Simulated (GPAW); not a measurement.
# Quasiparticle gap of YN (honeycomb monolayer) in GPAW, part 2 of 2

Aim: the G0W0 gap of YN (honeycomb monolayer) on LDA, step by step.

GPAW 26.7.0; LDA and many-body steps on it, plane waves. Known limits of the many-body steps: not at the basis limit; no spin-orbit coupling.

So far. Step 3 (Ground state): The gap is indirect, with the least direct gap 1.12 eV higher. Step 4 (Empty states on the mesh, 9×9×1 mesh, 233 bands): On this mesh the gap is 0.593 eV.

### Step 5. Screening and self-energy, 9×9×1 mesh, 103 bands, screening to 48 eV

G0W0 replaces the xc potential by the self-energy, built once from these orbitals. Only a window of levels is corrected, while the sums run over the empty bands that the input names.

This step: G0W0 on LDA, plane waves, PAW.

The input, run.py:

```python
import json
import numpy as np
from gpaw.mpi import world
from gpaw.response.g0w0 import G0W0

gw = G0W0('full.gpw',
    filename='gw',
    kpts=[0, 6],
    bands=(6, 10),
    ecut=48,
    nbands=103,
    truncation='2D',
    integrate_gamma='sphere',
    q0_correction=True,
    frequencies={'type': 'nonlinear', 'domega0': 0.15, 'omega2': 15.0},
    eta=0.1,
    nblocksmax=True)
gw.calculate()
res = {mode: {k: v for k, v in r.items() if k != 'sigma_eskwn'}
       for mode, r in gw.all_results.items()}

if world.rank == 0:
    with open('result.json', 'w') as f:
        json.dump(res, f, default=lambda x: x.tolist())
```

Run with:

```console
mpirun -n 8 gpaw python run.py
```

Numbers of over 12 decimals in the logs are rounded to 6 here.

What it wrote:

```text
Using integrator: PointIntegrator
NonLinearFrequencyDescriptor(from 0.000 to 87.934 eV, 172 points)
Nonperiodic BCs:  [False False  True]
Using integrator: PointIntegrator
NonLinearFrequencyDescriptor(from 0.000 to 87.934 eV, 172 points)
Nonperiodic BCs:  [False False  True]
Applying analytical 2D correction to W:
    Evaluating Gamma point contribution to W on a 13x13x1 grid
  ___  _ _ _
 |   || | | |
 | | || | | |
 |__ ||_____|
 |___|

BZ k-points: Symmetries present (total): 6

  [... matrices ...]
81 k-points: 9 x 9 x 1 Monkhorst-Pack grid
12 k-points in the irreducible part of the Brillouin zone
       k-points in crystal coordinates                weights
   0:     0.00000000    0.00000000    0.00000000          1/81
   1:     0.11111111    0.00000000    0.00000000          6/81
   2:     0.22222222   -0.11111111    0.00000000          6/81
   3:     0.22222222    0.00000000    0.00000000          6/81
   4:     0.33333333   -0.11111111    0.00000000         12/81
   5:     0.33333333    0.00000000    0.00000000          6/81
   6:     0.33333333    0.33333333    0.00000000          2/81
   7:     0.44444444   -0.22222222    0.00000000          6/81
   8:     0.44444444   -0.11111111    0.00000000         12/81
   9:     0.44444444    0.00000000    0.00000000          6/81
          ...
  11:     0.44444444    0.44444444    0.00000000          6/81

Distributing spins, k-points and bands (1 x 2 x 4) over 1 process
Number of blocks: 8

Quasi particle states:
k-points (IBZ indices): [0, 6]
Band range: (6, 10)
  [... matrices ...]
Computational parameters:
Plane wave cut-off: 48 eV
Number of bands: 103
Coulomb cutoff: 2D
Broadening: 0.1 eV

fxc modes: GW
Kernel: RPA
Using full-frequency real axis integration
Summing all q:

Calculating screened Coulomb potential
2D Coulomb truncation
NonLinearFrequencyDescriptor(from 0.000 to 87.934 eV, 172 points)
Removing empty qpoint cache files...

Calculating chi0 body with:
    Ground state adapter containing:
    Number of spins: 1
    Number of kpoints: 81
    Number of irreducible kpoints: 12
    Number of completely occupied states: 8
    Number of partially occupied states: 8
    Occupied states memory: 4.921875 M / cpu

    Linear response parametrization:
    q_c: [0.0, 0.0, 0.0]
    Number of frequency points: 172
    Planewave cutoff: 48.0
    Number of bands: 103
    Number of planewaves: 109
    Broadening (eta): 0.1
    comm.size: 8
    kncomm.size: 1
    blockcomm.size: 8

    Memory estimate of potentially large arrays:
        chi0_wGG: 3.897728 M / cpu
Integrating chi0 body.

Symmetries of q_c:
    Direct symmetries (Uq -> q): 6
    Indirect symmetries (TUq -> q): 6
In total 12 allowed symmetries.

  [... matrices ...]
12 groups of equivalent kpoints. 85.185185% reduction.

Integral kind: spectral function
Integrating chi0 head and wings.

Symmetries of q_c:
    Direct symmetries (Uq -> q): 6
    Indirect symmetries (TUq -> q): 6
In total 12 allowed symmetries.

  [... matrices ...]
12 groups of equivalent kpoints. 85.185185% reduction.

Integral kind: spectral function wings

Calculating chi0 body with:
    Ground state adapter containing:
    Number of spins: 1
    Number of kpoints: 81
    Number of irreducible kpoints: 12
    Number of completely occupied states: 8
    Number of partially occupied states: 8
    Occupied states memory: 4.921875 M / cpu

[... the further q-points ...]

Results:
f:      Occupation numbers
eps:     KS-eigenvalues [eV]
vxc:     KS vxc [eV]
exx:     Exact exchange [eV]
sigma:   Self-energies [eV]
dsigma:  Self-energy derivatives
Z:       Renormalization factors
qp:      QP-energies [eV]

k-point 0 (0): (0.000, 0.000, 0.000)                GW
band       f     eps     vxc     exx   sigma  dsigma       Z      qp
                                                                   GW
   6   1.000  -2.946 -16.590 -20.536   3.454  -0.437   0.696  -3.289
   7   1.000  -1.968 -13.043 -16.040   1.976  -0.326   0.754  -2.737
   8   0.000  -0.258  -6.387  -2.831  -2.310  -0.208   0.828   0.773
   9   0.000   2.101  -5.743  -3.118  -1.632  -0.222   0.818   2.913

k-point 1 (6): (0.333, 0.333, 0.000)                GW
band       f     eps     vxc     exx   sigma  dsigma       Z      qp
                                                                   GW
   6   1.000  -2.242 -17.058 -20.682   3.204  -0.400   0.714  -2.542
   7   1.000  -0.850 -16.688 -20.058   2.669  -0.333   0.750  -1.377
   8   0.000   1.566 -10.760  -5.834  -2.870  -0.259   0.794   3.198
   9   0.000   1.793 -13.691  -8.958  -2.383  -0.269   0.788   3.644
```

Wall time 1.7 min (8 MPI ranks of Arm Neoverse V1, shared host); peak memory 3.1 GiB; 13 min of CPU time.

Numbers from this step:

* G0W0 gap on the points computed: 2.150 eV
* least direct G0W0 gap on the computed points: 3.511 eV
* Z at the valence top: 0.7503
* Z at the conduction bottom: 0.8276
* starting gap on the mesh: 0.5926 eV
* k of the valence top: 0.3333, 0.3333, 0
* k of the conduction bottom: 0, 0, 0

The gap on the mesh goes from 0.59 eV to 2.15 eV, a correction of +1.56 eV.

Limits: finite bands, cutoff and mesh; no spin-orbit coupling. v1 is the top filled band, c1 the lowest empty one. Levels before and after the correction, in eV, zero at the valence-band top of each column:

|  | conduction bottom | valence top |
| --- | --- | --- |
| Kohn-Sham | 0.59 | 0.00 |
| G0W0 | 2.15 | 0.00 |

|  | level | energy (eV) |
| --- | --- | --- |
| Kohn-Sham | Γ v2 | -2.096 |
| Kohn-Sham | Γ v1 | -1.117 |
| Kohn-Sham | Γ c1 | 0.593 |
| Kohn-Sham | Γ c2 | 2.952 |
| Kohn-Sham | (0.333 0.333 0) v2 | -1.391 |
| Kohn-Sham | (0.333 0.333 0) v1 | 0.000 |
| Kohn-Sham | (0.333 0.333 0) c1 | 2.416 |
| Kohn-Sham | (0.333 0.333 0) c2 | 2.643 |
| G0W0 | Γ v2 | -1.913 |
| G0W0 | Γ v1 | -1.361 |
| G0W0 | Γ c1 | 2.150 |
| G0W0 | Γ c2 | 4.290 |
| G0W0 | (0.333 0.333 0) v2 | -1.165 |
| G0W0 | (0.333 0.333 0) v1 | 0.000 |
| G0W0 | (0.333 0.333 0) c1 | 4.575 |
| G0W0 | (0.333 0.333 0) c2 | 5.021 |

### Step 6. Where the time went

Times are wall times on 8 MPI ranks of Arm Neoverse V1, shared host, good to a factor of about two.

| step | time | share | memory (GiB) |
| --- | --- | --- | --- |
| relaxation | 35 s | 14 % | 1.8 |
| ground state | 6.3 s | 2 % | 1.4 |
| empty states on the mesh | 1.9 min | 44 % | 1.9 |
| screening and self-energy | 1.7 min | 40 % | 3.1 |

### Step 7. Results

```
LDA gap              : 0.59 eV, indirect
G0W0 gap on the mesh : 2.15 eV
GW settings          : 9×9×1 mesh, 103 bands, screening to 48 eV, full frequency, Hilbert transform
known limits         : not at the basis limit; no spin-orbit coupling
```

G0W0 moves the gap on the mesh from 0.59 eV to 2.15 eV (+1.56 eV), with Z of 0.75 and 0.83 at the edges. Only 2 of the mesh's irreducible points were corrected, so a valley elsewhere could overtake. Bands and cutoff are finite, so the gap is not at the basis limit. The miss can reach some tenths of an eV and take either sign; the mesh is an error of its own. These stock PAW sets were not made for GW. In the G0W0 run levels were corrected at 2 k points alone, so a gap called «on the mesh» is the least over those, and an edge elsewhere would be missed. The many-body steps are scalar-relativistic: spin-orbit coupling is not in them.

[Paths, hosts, dates, memory and timing lines, banners, echoed tables and standing remarks are left out of the program output.]

[Logs are printed without paths, hosts, clocks, repeated set-up lines and the standing remarks that a program may print on its own settings, such as how far it seeks lower states.]

[Runs of the session that timed out or met a known fault of the program may be left out.]

[Hosts, paths, dates, database ids (printed as entryN), source tags and the programs' standing remarks are cut or masked in the printed files.]
